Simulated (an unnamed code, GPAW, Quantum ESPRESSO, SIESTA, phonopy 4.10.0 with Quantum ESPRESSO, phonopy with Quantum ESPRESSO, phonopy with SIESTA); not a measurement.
# Ca3Re (Fm-3m): modes at Γ in several programs

Wanted: relaxed cell and Γ modes of Ca3Re (Fm-3m), from more than one program.

Main program and level: Quantum ESPRESSO 7.5; DFT PBEsol, scalar-relativistic, plane waves, PseudoDojo norm-conserving pseudopotentials (first level).

The structure was built from a prototype and need not be the compound's stable phase.

### Step 1. The starting structure

The structure is cubic, space group Fm-3m (No. 225). The conventional cell has a = 8.147 Å, b = 8.147 Å, c = 8.147 Å, α = 90.00°, β = 90.00°, γ = 90.00°. Nearest to Re lie 8 Ca at 3.53 Å. Nearest to Ca lie 8 Ca at 3.53 Å. Ca has 4 Ca at 3.53 Å and 4 Re at 3.53 Å nearest. Farther neighbours are not listed.

Coordinates:

```cif
data_structure
_symmetry_space_group_name_H-M 'Fm-3m'
_symmetry_Int_Tables_number 225
_cell_length_a 8.1466
_cell_length_b 8.1466
_cell_length_c 8.1466
_cell_angle_alpha 90.000
_cell_angle_beta 90.000
_cell_angle_gamma 90.000
_cell_volume 540.67
loop_
_atom_site_label
_atom_site_type_symbol
_atom_site_symmetry_multiplicity
_atom_site_Wyckoff_symbol
_atom_site_fract_x
_atom_site_fract_y
_atom_site_fract_z
_atom_site_occupancy
Re1 Re 4 a 0.00000 0.00000 0.00000 1
Ca1 Ca 4 b 0.00000 0.50000 0.00000 1
Ca2 Ca 8 c 0.75000 0.25000 0.75000 1
```

### Step 2. A probe with smearing

A cheap run with smearing and empty bands tells whether the crystal has a gap, which sets the smearing width and the k meshes later on.

This step: DFT PBEsol, scalar-relativistic, plane waves, PAW; PAW set soft_1 (unnamed code).

Contents of input.yaml:

```yaml
crystal:
  lattice:
    - [-4.0733147, 0.0, 4.0733147]
    - [0.0, 4.0733147, 4.0733147]
    - [-4.0733147, 4.0733147, 0.0]
  atoms:
    - { symbol: Re, position: [0.0, 0.0, 0.0] }
    - { symbol: Ca, position: [0.5, 0.5, 0.5] }
    - { symbol: Ca, position: [0.75, 0.75, 0.75] }
    - { symbol: Ca, position: [0.25, 0.25, 0.25] }
kpoints:
  mp_grid: { grid: [4, 4, 4] }
hamiltonian:
  xc: pbesol
  pseudopotentials: { kind: paw, paw: { folder: soft_1 }, xc_functional: pbe }
scf:
  occupations: { method: gaussian, width: 0.1 }
output:
  forces: true
  stress: true
  eigenvalues: true
```

Run with:

```
$ dft run input.yaml --threads 4 --pin off --max-ram 9216MiB --backend cpu --events-out ev --progress --plain --runs-dir out
```

Numbers of over 12 decimals in the logs are rounded to 6 here.

Log:

```text
Engine: dft, aarch64-unknown-linux-gnu
Pseudopotentials: kind: paw
Pseudopotential: Re, paw, valence charge 15, recommended cutoff 420 eV (normal), soft_1/Re.paw
Pseudopotential: Ca, paw, valence charge 10, recommended cutoff 420 eV (normal), soft_1/Ca.paw
Functional definition: PBEsol
  exchange = pbesol_x
  correlation = pbesol_c
Crystal: 4 atoms, lattice volume = 135.168 Å³
Basis set: ecut = 420 eV, 2685 PW (Γ), exchange–correlation on 80×80×80 points (8 copies of the dense FFT grid, shifted against one another)
Bands: 27, of which v1, the nominal top of the filled ones, is band 23 counted from 1 (22 counted from 0)
Symmetry: 48 space group operations
Space group: Fm-3m (ITA 225), of the structure as read, at distance tolerance 5.1e-5 Å
k-points: 8 of 64
Non-local potential: Re, projectors of the file, l = 0: 3, l = 1: 2, l = 2: 2, l = 3: 1
Non-local potential: Ca, projectors of the file, l = 0: 3, l = 1: 2, l = 2: 2
[...]
E_smearing   = -0.060801  (= −TS)
  E_closure    = 0.000000  (closes the sum)
  Σ components = -16115.382325   (vs F -16115.382325, Δ=0.00e0)
--- Forces (eV/Å), atoms counted from 1 ---
  atom   1  Re     0.00000000     0.00000000    -0.00000000
  atom   2  Ca    -0.00000000    -0.00000000     0.00000000
  atom   3  Ca     0.00000000     0.00000000     0.00000000
  atom   4  Ca    -0.00000000     0.00000000     0.00000000
  max |Σ_I F_I| component: 4.63e-18 eV/Å
--- Stress (GPa, compression-positive) ---
       -7.522356       0.000000       0.000000
        0.000000      -7.522356      -0.000000
       -0.000000       0.000000      -7.522356
  P = ⅓ Tr σ = -7.5224 GPa (-75.224 kbar)
--- Band table (eV; the first three rows and the last of 8) ---
  k-point 0: bands = [... 19 lower, 6.1780, 6.1780, 6.1780, 7.4531, 7.4531, 7.4531, 8.7036, 8.7036]
  k-point 1: bands = [... 19 lower, 6.0571, 6.2944, 6.2944, 6.4066, 7.3722, 7.3722, 8.5332, 8.5332]
  k-point 2: bands = [... 19 lower, 6.1262, 6.2575, 6.5391, 6.5391, 7.1809, 7.1809, 7.9841, 8.3776]
  k-point 7: bands = [... 19 lower, 5.3332, 6.4381, 6.5983, 6.8217, 6.8217, 7.1976, 8.3212, 8.3212]
[key lines of the parts left out:]
SCF converged after 12 iterations
Free energy (F): -16115.382325 eV
Fermi energy:    6.620146 eV
```

It took 1 s on 4 threads of Arm Neoverse V1, shared host; peak memory 0.39 GiB; 3.1 s of CPU time.

Numbers from this step:

- pressure: -7.522 GPa
- volume per atom: 33.79 Å³
- gap on the k-mesh: 0 eV

No gap opens on this mesh, so smearing is kept; the start stands at -7.5 GPa.

### Step 3. Relaxing the cell, Quantum ESPRESSO PBEsol

A level has its own equilibrium cell, which is sought here; levels that aren't relaxed below take the first one's cell. Plane waves with PseudoDojo NC potentials: the basis doesn't move with the atoms and converges with the cutoff.

This step: DFT PBEsol, scalar-relativistic, plane waves, PseudoDojo norm-conserving pseudopotentials (Quantum ESPRESSO 7.5).

Contents of relax.py:

```python
import os
import numpy as np
from ase.io import read, write
from ase.calculators.espresso import Espresso, EspressoProfile
from ase.constraints import FixSymmetry
from ase.optimize import BFGS
from ase.filters import FrechetCellFilter

def calculator(label):
    return Espresso(profile=EspressoProfile(command='mpirun -n 4 pw.x -nk 4', pseudo_dir=os.path.abspath('pseudo')), directory=label,
                    pseudopotentials={'Re': 'Re.upf', 'Ca': 'Ca.upf'}, kpts=(10, 10, 10),
                    input_data=dict(ecutwfc=75.0, ecutrho=300.0, occupations='smearing', smearing='fd', degauss=0.00735, conv_thr=1e-10,
                                    mixing_beta=0.7, electron_maxstep=200, tprnfor=True, tstress=True, disk_io='none'))

atoms = read('POSCAR')
atoms.set_constraint(FixSymmetry(atoms, symprec=1e-3))
atoms.calc = calculator('relax')
opt = BFGS(FrechetCellFilter(atoms), trajectory='relax.traj')
if not opt.run(fmax=0.002, steps=80):
    raise RuntimeError('relaxation not converged')
print('cell', atoms.cell.cellpar().round(4), 'volume per atom', round(atoms.get_volume() / len(atoms), 4))
```

Contents of POSCAR:

```
Re Ca
 1.0000000000000000
    -4.0733147000000001    0.0000000000000000    4.0733147000000001
     0.0000000000000000    4.0733147000000001    4.0733147000000001
    -4.0733147000000001    4.0733147000000001    0.0000000000000000
 Re  Ca 
   1   3
Direct
 -0.0000000000000000  0.0000000000000000 -0.0000000000000000
  0.5000000000000000  0.5000000000000000  0.5000000000000000
  0.7500000000000000  0.7500000000000000  0.7499999999999999
  0.2500000000000000  0.2500000000000000  0.2500000000000000
```

Run with:

```
$ python relax.py
```

Log:

```text
[clock times left out]
Step          Energy          fmax
BFGS:    0    -5511.959941        1.577350
BFGS:    1    -5512.064299        1.511807
BFGS:    2    -5512.772649        0.816728
BFGS:    3    -5512.999680        0.095416
BFGS:    4    -5513.002391        0.010606
BFGS:    5    -5513.002419        0.000115
cell [ 5.2075  5.2075  5.2075 60.     60.     60.    ] volume per atom 24.9643
```

Step by step:

```csv
step,energy less that of the first step (eV),volume (Å³)
1,0.0000,135.17
2,-0.1044,132.90
3,-0.8127,114.39
4,-1.0397,98.46
5,-1.0424,100.01
6,-1.0425,99.86
```

```csv
"conventional cell, symmetrised",before,after,change
a (Å),8.147,7.365,-9.6 %
b (Å),8.147,7.365,-9.6 %
c (Å),8.147,7.365,-9.6 %
volume (Å³/atom),33.79,24.96,-26.1 %
```

The relaxed structure:

```
Re Ca
1.0
    -3.68228    0.00000    3.68228
     0.00000    3.68228    3.68228
    -3.68228    3.68228    0.00000
Re Ca
1 3
Direct
  0.00000 0.00000 0.00000
  0.50000 0.50000 0.50000
  0.75000 0.75000 0.75000
  0.25000 0.25000 0.25000
```

Numbers from this step:

| Item | Value |
| --- | --- |
| volume per atom | 24.96 Å³ |

The cutoff is raised for this step, since the stress converges more slowly than the forces and a low one would shrink the cell.

### Step 4. Displaced cells, Quantum ESPRESSO PBEsol (own cell)

At the zone centre all cells move alike, so single atoms of the unit cell are moved, by 0.02 Å along the few directions that symmetry leaves unlike.

Contents of forces.py:

```python
import os
import numpy as np
from ase.io import read, write
from ase.calculators.espresso import Espresso, EspressoProfile
from glob import glob

def calculator(label):
    return Espresso(profile=EspressoProfile(command='mpirun -n 4 pw.x -nk 4', pseudo_dir=os.path.abspath('pseudo')), directory=label,
                    pseudopotentials={'Re': 'Re.upf', 'Ca': 'Ca.upf'}, kpts=(10, 10, 10),
                    input_data=dict(ecutwfc=60.0, ecutrho=240.0, occupations='smearing', smearing='fd', degauss=0.00735, conv_thr=1e-10,
                                    mixing_beta=0.7, electron_maxstep=200, tprnfor=True, tstress=False, disk_io='none'))

forces = []
for name in sorted(glob('POSCAR-*')):
    atoms = read(name, format='vasp')
    atoms.calc = calculator(name.replace('POSCAR', 'disp'))
    forces.append(atoms.get_forces())
    print(name, 'energy', round(atoms.get_potential_energy(), 6), 'eV  largest force', round(float(abs(forces[-1]).max()), 5), 'eV/A', flush=True)
np.save('forces.npy', np.array(forces))
```

Contents of POSCAR:

```
Re Ca
 1.0000000000000000
    -3.6822750999999978    0.0000000000000000    3.6822750999999991
     0.0000000000000000    3.6822750999999974    3.6822750999999987
    -3.6822750999999987    3.6822750999999991    0.0000000000000000
 Re  Ca 
   1   3
Direct
  0.0000000000000000  0.0000000000000000  0.0000000000000000
  0.5000000000000001  0.5000000000000000  0.4999999999999999
  0.7500000000000001  0.7499999999999999  0.7499999999999999
  0.2500000000000001  0.2500000000000000  0.2500000000000000
```

Contents of displace.py:

```python
import phonopy
from phonopy.interface.calculator import read_crystal_structure, write_supercells_with_displacements

cell, info = read_crystal_structure('POSCAR', interface_mode='vasp')
ph = phonopy.Phonopy(cell, supercell_matrix=[1, 1, 1], primitive_matrix='P')
ph.generate_displacements(distance=0.02)
write_supercells_with_displacements('vasp', ph.supercell, ph.supercells_with_displacements)
ph.save('phonopy_disp.yaml')
print(len(ph.supercells_with_displacements), 'displaced supercells of', len(ph.supercell), 'atoms')
```

Run with:

```
$ python displace.py
$ python forces.py
```

Log:

```text
POSCAR-001 energy -5512.990087 eV  largest force 0.02816 eV/A
POSCAR-002 energy -5512.989866 eV  largest force 0.04384 eV/A
POSCAR-003 energy -5512.98956 eV  largest force 0.06547 eV/A
```

The largest force components lie between 0.028 and 0.065 eV/Å.

### Step 5. Force constants by phonopy, Quantum ESPRESSO PBEsol (own cell)

Forces over shifts give the constants, symmetry fills in the rest, and the drift of the forces is removed so that the acoustic modes vanish at Γ.

Contents of phonons.py:

```python
import numpy as np
import phonopy

ph = phonopy.load('phonopy_disp.yaml', produce_fc=False, is_nac=False)
f = np.load('forces.npy')
ph.forces = f - f.mean(axis=1, keepdims=True)
ph.produce_force_constants()
ph.symmetrize_force_constants()
ph.run_qpoints([[0, 0, 0]])
print('THz', np.round(ph.qpoints.frequencies[0], 3))
ph.set_irreps([0, 0, 0], degeneracy_tolerance=0.05)
ph.show_irreps()
```

Run with:

```
$ python phonons.py
```

Log:

```text
THz [-0.     0.     0.     2.002  2.002  2.002  5.893  5.893  5.893  6.264
  6.264  6.264]

-------------------------------
  Irreducible representations
-------------------------------
q-point: [0. 0. 0.]
Point group: m-3m
Point group at q-point: m-3m

Original rotation matrices:

     1         2         3         4         5         6
 --------  --------  --------  --------  --------  --------
  1  0  0  -1  0  0   1  1  1  -1 -1 -1   0  1  0   0 -1  0
  0  1  0   0 -1  0   0  0 -1   0  0  1   1  0  0  -1  0  0
  0  0  1   0  0 -1  -1  0  0   1  0  0  -1 -1 -1   1  1  1

     7         8         9        10        11        12
 --------  --------  --------  --------  --------  --------
  0  0 -1   0  0  1   0  0  1   0  0 -1  -1  0  0   1  0  0
  1  1  1  -1 -1 -1  -1 -1 -1   1  1  1   0 -1  0   0  1  0
  0 -1  0   0  1  0   1  0  0  -1  0  0   1  1  1  -1 -1 -1

    13        14        15        16        17        18
 --------  --------  --------  --------  --------  --------
 -1 -1 -1   1  1  1   0 -1  0   0  1  0   0  0  1   0  0 -1
  0  0  1   0  0 -1  -1  0  0   1  0  0   0  1  0   0 -1  0
  0  1  0   0 -1  0   0  0 -1   0  0  1  -1 -1 -1   1  1  1

    19        20        21        22        23        24
 --------  --------  --------  --------  --------  --------
 -1  0  0   1  0  0  -1 -1 -1   1  1  1   0 -1  0   0  1  0
  0  0 -1   0  0  1   1  0  0  -1  0  0   1  1  1  -1 -1 -1
  0 -1  0   0  1  0   0  0  1   0  0 -1  -1  0  0   1  0  0

    25        26        27        28        29        30
 --------  --------  --------  --------  --------  --------
  1  0  0  -1  0  0   1  1  1  -1 -1 -1   0  1  0   0 -1  0
 -1 -1 -1   1  1  1   0 -1  0   0  1  0   0  0  1   0  0 -1
  0  1  0   0 -1  0   0  0 -1   0  0  1   1  0  0  -1  0  0

    31        32        33        34        35        36
 --------  --------  --------  --------  --------  --------
  0  0 -1   0  0  1  -1 -1 -1   1  1  1   0 -1  0   0  1  0
[...]
37        38        39        40        41        42
 --------  --------  --------  --------  --------  --------
[...]
43        44        45        46        47        48
 --------  --------  --------  --------  --------  --------
[...]
Transformation matrix:

-0.500  0.000 -0.500
 0.000  0.500  0.500
 0.500  0.500  0.000

Rotation matrices after transformation matrix:

     E         i        C4        S4       C4^2       sgh
 --------  --------  --------  --------  --------  --------
[...]
C4        S4       C4^2       sgh       C2        sgd
 --------  --------  --------  --------  --------  --------
[...]
C4^2       sgh       C2        sgd       C3        S6
 --------  --------  --------  --------  --------  --------
[...]
C2        sgd       C3        S6        C4        S4
 --------  --------  --------  --------  --------  --------
[...]
C3        S6        C2        sgd       C3        S6
 --------  --------  --------  --------  --------  --------
[...]
C4        S4        C3        S6        C4        S4
 --------  --------  --------  --------  --------  --------
[...]
0  1  0   0 -1  0   0  0  1   0  0 -1   0  0  1   0  0 -1
  1  0  0  -1  0  0   1  0  0  -1  0  0   0 -1  0   0  1  0

    C3        S6        C2        sgd       C3        S6
 --------  --------  --------  --------  --------  --------
  0 -1  0   0  1  0  -1  0  0   1  0  0   0 -1  0   0  1  0
  0  0  1   0  0 -1   0  0  1   0  0 -1   0  0 -1   0  0  1
 -1  0  0   1  0  0   0  1  0   0 -1  0   1  0  0  -1  0  0

    C2        sgd       C3        S6        C4        S4
 --------  --------  --------  --------  --------  --------
 -1  0  0   1  0  0   0  1  0   0 -1  0   1  0  0  -1  0  0
  0  0 -1   0  0  1   0  0 -1   0  0  1   0  0 -1   0  0  1
  0 -1  0   0  1  0  -1  0  0   1  0  0   0  1  0   0 -1  0

Character table:

  1 (  -0.000): T1u
    ( 3,   0.0) ( 3, 180.0) ( 1,   0.0) ( 1, 180.0) ( 1, 180.0) ( 1,   0.0)
    ( 1,   0.0) ( 1, 180.0) ( 1, 180.0) ( 1,   0.0) ( 1, 180.0) ( 1,   0.0)
    ( 1, 180.0) ( 1,   0.0) ( 1, 180.0) ( 1,   0.0) ( 0,   0.0) ( 0,   0.0)
    ( 1, 180.0) ( 1,   0.0) ( 0,   0.0) ( 0,   0.0) ( 1,   0.0) ( 1, 180.0)
    ( 0,   0.0) ( 0,   0.0) ( 1, 180.0) ( 1,   0.0) ( 0,   0.0) ( 0,   0.0)
    ( 1,   0.0) ( 1, 180.0) ( 0,   0.0) ( 0,   0.0) ( 1,   0.0) ( 1, 180.0)
    ( 0,   0.0) ( 0,   0.0) ( 1, 180.0) ( 1,   0.0) ( 0,   0.0) ( 0,   0.0)
    ( 1, 180.0) ( 1,   0.0) ( 0,   0.0) ( 0,   0.0) ( 1,   0.0) ( 1, 180.0)

  4 (   2.002): T1u
    ( 3,   0.0) ( 3, 180.0) ( 1,   0.0) ( 1, 180.0) ( 1, 180.0) ( 1,   0.0)
    ( 1,   0.0) ( 1, 180.0) ( 1, 180.0) ( 1,   0.0) ( 1, 180.0) ( 1,   0.0)
    ( 1, 180.0) ( 1,   0.0) ( 1, 180.0) ( 1,   0.0) ( 0,   0.0) ( 0,   0.0)
    ( 1, 180.0) ( 1,   0.0) ( 0,   0.0) ( 0,   0.0) ( 1,   0.0) ( 1, 180.0)
    ( 0,   0.0) ( 0,   0.0) ( 1, 180.0) ( 1,   0.0) ( 0,   0.0) ( 0,   0.0)
    ( 1,   0.0) ( 1, 180.0) ( 0,   0.0) ( 0,   0.0) ( 1,   0.0) ( 1, 180.0)
    ( 0,   0.0) ( 0,   0.0) ( 1, 180.0) ( 1,   0.0) ( 0,   0.0) ( 0,   0.0)
    ( 1, 180.0) ( 1,   0.0) ( 0,   0.0) ( 0,   0.0) ( 1,   0.0) ( 1, 180.0)

  7 (   5.893): T2g
[...]
10 (   6.264): T1u
    ( 3,   0.0) ( 3, 180.0) ( 1,   0.0) ( 1, 180.0) ( 1, 180.0) ( 1,   0.0)
    ( 1,   0.0) ( 1, 180.0) ( 1, 180.0) ( 1,   0.0) ( 1, 180.0) ( 1,   0.0)
    ( 1, 180.0) ( 1,   0.0) ( 1, 180.0) ( 1,   0.0) ( 0,   0.0) ( 0,   0.0)
    ( 1, 180.0) ( 1,   0.0) ( 0,   0.0) ( 0,   0.0) ( 1,   0.0) ( 1, 180.0)
    ( 0,   0.0) ( 0,   0.0) ( 1, 180.0) ( 1,   0.0) ( 0,   0.0) ( 0,   0.0)
    ( 1,   0.0) ( 1, 180.0) ( 0,   0.0) ( 0,   0.0) ( 1,   0.0) ( 1, 180.0)
    ( 0,   0.0) ( 0,   0.0) ( 1, 180.0) ( 1,   0.0) ( 0,   0.0) ( 0,   0.0)
    ( 1, 180.0) ( 1,   0.0) ( 0,   0.0) ( 0,   0.0) ( 1,   0.0) ( 1, 180.0)
```

Numbers from this step:

```yaml
highest_optical_zone_centre_mode_no_lo_to_term: 208.9 cm⁻¹
lowest_optical_zone_centre_mode: 66.78 cm⁻¹
```

No LO-TO term; unit eigenvectors of the mass-weighted matrix. The modes at Γ (shares of kinetic energy by element, %):

```csv
mode,frequency (cm⁻¹),symmetry,Re %,Ca %
1,0.0,T1u,61,39
2,0.0,T1u,61,39
3,0.0,T1u,61,39
4,66.8,T1u,36,64
5,66.8,T1u,36,64
6,66.8,T1u,36,64
7,196.6,T2g,0,100
8,196.6,T2g,0,100
9,196.6,T2g,0,100
10,208.9,T1u,3,97
11,208.9,T1u,3,97
12,208.9,T1u,3,97
```

Displacements in mode 5 (66.8 cm⁻¹), the largest set to 1:
```
Re1  0.26 -0.43 -0.32
Ca2 -0.60  1.00  0.76
Ca3 -0.29  0.49  0.37
Ca4 -0.29  0.49  0.37
```

Displacements in mode 10 (208.9 cm⁻¹), the largest set to 1:
```
Re1  0.00  0.06  0.12
Ca2  0.00  0.47  1.00
Ca3  0.00 -0.37 -0.78
Ca4  0.00 -0.37 -0.78
```

The lowest optical mode at Γ lies at 67 cm⁻¹.

### Step 6. Forces on displaced atoms, SIESTA PBEsol DZP

Strictly confined atomic orbitals (DZP) keep the basis small; forces then carry an error of the basis and a ripple from the real-space grid.

This step: DFT PBEsol, numerical atomic orbitals (DZP), PseudoDojo norm-conserving pseudopotentials converted to PSML (SIESTA 5.4.2).

Contents of forces.py:

```python
import os
import numpy as np
from ase.io import read, write
from ase.units import Rydberg
from ase.calculators.siesta import Siesta
from ase.calculators.siesta.parameters import Species
from glob import glob

def calculator(label):
    return Siesta(label='siesta', directory=label, command='mpirun -n 4 siesta < PREFIX.fdf > PREFIX.out', xc='PBEsol', basis_set='DZP',
                  energy_shift=0.005 * Rydberg, mesh_cutoff=800 * Rydberg, spin='non-polarized', pseudo_path=os.path.abspath('pseudo'), symlink_pseudos=True,
                  species=[Species(symbol=e, basis_set='DZP', pseudopotential=e + '.psml') for e in ['Re', 'Ca']],
                  fdf_arguments={'kgrid.MonkhorstPack': ['10 0 0 0.0', '0 10 0 0.0', '0 0 10 0.0'], 'SCF.DM.Tolerance': 1e-6, 'MaxSCFIterations': 200, 'SCF.MustConverge': True,
                                 'ElectronicTemperature': '0.1 eV', 'SCF.Mixer.Weight': 0.2, 'SCF.Mixer.History': 8, 'Diag.ParallelOverK': True,
                                 'Grid.CellSampling': ['0.5 0.5 0.0', '0.5 0.0 0.5', '0.0 0.5 0.5']})

forces = []
for name in sorted(glob('POSCAR-*')):
    atoms = read(name, format='vasp')
    atoms.calc = calculator(name.replace('POSCAR', 'disp'))
    forces.append(atoms.get_forces())
    print(name, 'energy', round(atoms.get_potential_energy(), 6), 'eV  largest force', round(float(abs(forces[-1]).max()), 5), 'eV/A', flush=True)
np.save('forces.npy', np.array(forces))
```

POSCAR is that of step 4.

displace.py is that of step 4.

Run with:

```
$ python displace.py
$ python forces.py
```

Log:

```text
POSCAR-001 energy -5505.778203 eV  largest force 0.08058 eV/A
POSCAR-002 energy -5505.778109 eV  largest force 0.08675 eV/A
POSCAR-003 energy -5505.777785 eV  largest force 0.1101 eV/A
```

Worked out from the results:

```yaml
net_force_left_over_by_displaced_cell: 1.30e-4, 6.00e-5, 1.10e-4 eV/Å
```

The largest force components lie between 0.081 and 0.11 eV/Å.

[end of part 1 of 2]

[Host names and launcher messages were left out of these logs when they were recorded.]

[Logs are printed without paths, hosts, clocks, repeated set-up lines and the standing remarks that a program may print on its own settings, such as how far it seeks lower states.]

[Hosts, paths, dates, database ids (printed as entryN), source tags and the programs' standing remarks are cut or masked in the printed files.]
